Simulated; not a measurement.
# Decay of the empty states of Ta(310) into the vacuum and the tunnelling current at +0.3 V

I want to know how strongly the tunnelling current over Ta(310) responds to the tip height at a sample bias of +0.3 V. That factor decides how much vibration the microscope tolerates and how a measured current–distance curve should be read. A full calculation gives the density of the empty states above the surface; this estimate checks whether its slope makes sense.

| quantity | symbol | value | unit | origin |
| --- | --- | --- | --- | --- |
| work function of the upper face | $\phi$ | 3.846 | eV | computed [1] |
| sample bias: states between the Fermi level and eV count | $V$ | 0.3 | V | chosen condition |
| middle of the range of heights, 3 to 5 Å over the top atoms, in which the decay is read | $z$ | 4 | Å | chosen condition |
| computed decay constant: half the slope of ln(density) between 3 and 5 Å | $\kappa_{ref}$ | 0.9666 | 1/Å | computed [1] |

[1] Computed: unnamed code, plane-wave DFT, PBE, built-in PAW; Tersoff-Hamann images.

Constants: $\hbar^2/2m_0$ = 3.81 eV Å².

## One state over a flat barrier

I take the potential outside the metal as flat at the vacuum level. This is the boldest step, because it lets the barrier reach its full height right at the surface. With $E$ counted from the Fermi level, a state of parallel wavevector $k$ then has an amplitude

$$\psi\propto e^{-\sqrt{\kappa^2+k^2}\,z},\qquad \frac{\hbar^2\kappa^2}{2m_0}=\phi-E .$$

At the Fermi level and $k=0$,

$$\kappa_F=\sqrt{\frac{\phi}{\hbar^2/2m_0}}=\sqrt{\frac{3.846\ \text{eV}}{3.81\ \text{eV Å}^2}}=1.005\ \text{Å}^{-1}.$$

In the Tersoff–Hamann picture the current follows the density of the sample's states at the centre of an s-like tip, summed over the bias window. The tip's own barrier and the field in the gap are left out, here and in the full calculation alike.

## Which energies count

States higher in the window see a lower barrier and reach farther. From $d\kappa/dE=-1/[2(\hbar^2/2m_0)\kappa]$, expanding the exponent $-2\kappa z$ to first order in $E$ gives a weight $e^{E/E_0}$ with

$$E_0=\frac{\hbar^2}{2m_0}\frac{\kappa_F}{z}=\frac{3.81\times1.005}{4}\ \text{eV}=0.9573\ \text{eV}.$$

I assume a flat density of states across the window, which is narrow compared with $E_0$. The mean energy seen at the tip is then

$$\langle E\rangle=eV-E_0+\frac{eV}{e^{eV/E_0}-1}.$$

With $eV/E_0=0.3134$ the exponential is 1.368, so

$$\langle E\rangle=\left(-0.6573+\frac{0.3000}{0.3680}\right)\text{eV}=0.158\ \text{eV}.$$

This lies just above the middle of the window, as it should for such weak weighting. The decay constant at this energy, still for $k=0$, is

$$\kappa=\sqrt{\frac{3.846-0.158}{3.81}}\ \text{Å}^{-1}=0.9839\ \text{Å}^{-1}.$$

## Summing over parallel momenta

Knowing nothing about the surface bands, I give all $k$ equal weight in the plane of the top atoms, $z=0$. Substituting $q=\sqrt{\kappa^2+k^2}$,

$$\int\!\frac{d^2k}{(2\pi)^2}\,e^{-2z\sqrt{\kappa^2+k^2}}=\frac{\kappa}{4\pi z}\,e^{-2\kappa z}\left(1+\frac{1}{2\kappa z}\right).$$

Since $2\kappa z$ is about 8, I drop the bracket; keeping it would raise the decay constant by only about 0.01 Å⁻¹. The prefactor $1/z$ adds $1/z$ to the logarithmic slope, and half of that to the decay constant:

$$\kappa_{app}=\kappa+\frac{1}{2z}=\left(0.9839+\frac{1}{8}\right)\text{Å}^{-1}=1.109\ \text{Å}^{-1}.$$

For a withdrawal of one ångström the current falls by

$$f=e^{2\times1.109}=9.19,$$

and a full decade takes

$$d_{10}=\frac{\ln 10}{2\times1.109\ \text{Å}^{-1}}=1.04\ \text{Å}.$$

## The computed density

The full calculation gives the density of the same window, averaged over planes parallel to the surface.

Computed planar mean of the density of the window (computed: unnamed code, plane-wave DFT, PBE, built-in PAW; Tersoff-Hamann images):

| height over the top atom (Å) | density (e/Å³) |
| --- | --- |
| 3.000 | 2.740×10⁻⁴ |
| 3.500 | 1.073×10⁻⁴ |
| 4.000 | 4.114×10⁻⁵ |
| 4.500 | 1.548×10⁻⁵ |
| 5.000 | 5.724×10⁻⁶ |

Half the slope of its logarithm between 3 and 5 Å is $\kappa_{ref}=0.9666$ Å⁻¹. Read as a barrier height, the way one reads a measured current–distance curve, this means

$$\phi_{app}=\frac{\hbar^2\kappa_{ref}^2}{2m_0}=3.81\times0.9666^2\ \text{eV}=3.56\ \text{eV}.$$

That is 0.29 eV below the computed work function. With my flat density of states, the mean energy in the window would account for 0.158 eV of this difference.

| quantity | model | reference value | unit | model less reference |
| --- | --- | --- | --- | --- |
| decay constant, zero parallel momentum | 0.9839 | 0.9666 (a) | 1/Å | +0.017 (+1.8 %) |
| decay constant with the sum over parallel momenta | 1.109 | 0.9666 (a) | 1/Å | +0.142 (+14.7 %) |
| fall of the current for one ångström | 9.19 | 6.91 (a) | – | +2.28 (+33 %) |

(a) Full calculation, as in [1].

## What the comparison says

With the sum over momenta the decay comes out too steep, and the exponential turns this into a current factor one third too large. The zero-momentum value comes within 2 %. It is tempting to conclude that states near the centre of the surface zone carry the tail, but the table warns against taking that as the whole story.

By the table of densities, the fall is a factor of about 6.7 from 3 to 4 Å and about 7.2 from 4 to 5 Å. Over a flat barrier the planar mean is a sum of decaying exponentials with positive weights. The slower ones win with height, so the factor per ångström could only stay constant or shrink, whatever the mixture of energies and momenta. Its growth shows that the calculated barrier is not flat at these heights; the simplest reading is that it is still rising. A likely cause is the exchange–correlation tail, which holds the potential below the vacuum level a few ångströms out. Just there, however, the calculation is least secure: it carries a warning that its exchange–correlation potential is rough where the density is thin. The tabulated densities show no scatter, since the factor between neighbouring rows grows steadily with height. That does not exclude an error that tilts the whole curve, so the tail remains a plausible cause and not a proven one.

How deep would this tail have to be? Near $\kappa=1$ Å⁻¹, lowering the barrier by 1 eV lowers $\kappa$ by about 0.13 Å⁻¹. If all momenta weigh equally, an average lowering of about 1 eV would remove the whole miss. If only $k=0$ counts, 0.13 eV is enough. The planar mean alone does not fix the division between the two causes. I suspect that both act, and that the close zero-momentum result owes something to cancellation: the tail slows the decay while parallel momentum speeds it up.

The uncertain origin of $z$ is a smaller matter. Moving it by an ångström changes $\kappa_{app}$ by about 0.03 to 0.04 Å⁻¹, far less than the miss.

For the tip centre 3 to 5 Å above the top atoms I adopt the computed decay constant, 0.967 Å⁻¹, as a working value: the current changes by a factor of about 7 per ångström. It is only as good as the PBE potential in the thin density, to which the warning applies. My 9.19 is right in kind but one third above the calculation.

## The limiting input

Of the numbers put in, the barrier height limits the estimate most: I use the full $\phi$ where the calculated potential has probably not yet reached the vacuum level. The equal weights of the momenta are an assumption of the model and come on top of this. The decay constant $\kappa$ goes as the square root of the barrier, and the current factor depends on it exponentially. A barrier lower by 1 eV reduces $f$ by roughly a quarter. An error of 0.2 eV in the PBE work function, a reasonable doubt for a metal surface, shifts $f$ by about 5 %; the comparison cannot reveal it, because both sides share that work function.

The reference has a limit of its own, the shape of its barrier outside the metal. PBE builds the exchange–correlation potential from the local density and its gradient, so it lacks the long image tail that a real metal surface has. On top of this comes the roughness in thin density of which the calculation warns. Either could shift the computed slope, and nothing here gives the size of the shift. The misses in the table are therefore distances from this calculation, not from a measured current.

Wall times in the study that this comes from, which may hold more runs than are used here (PBE, Ta, 9 atoms, cutoff 420 eV), all on 4 threads of Arm Neoverse V2, shared host:

| run | k-mesh | wall time |
| --- | --- | --- |
| relaxation of atoms | 9×6×1 | 2.2 min |
| SCF and DOS | 20×12×1 | 2.9 min |
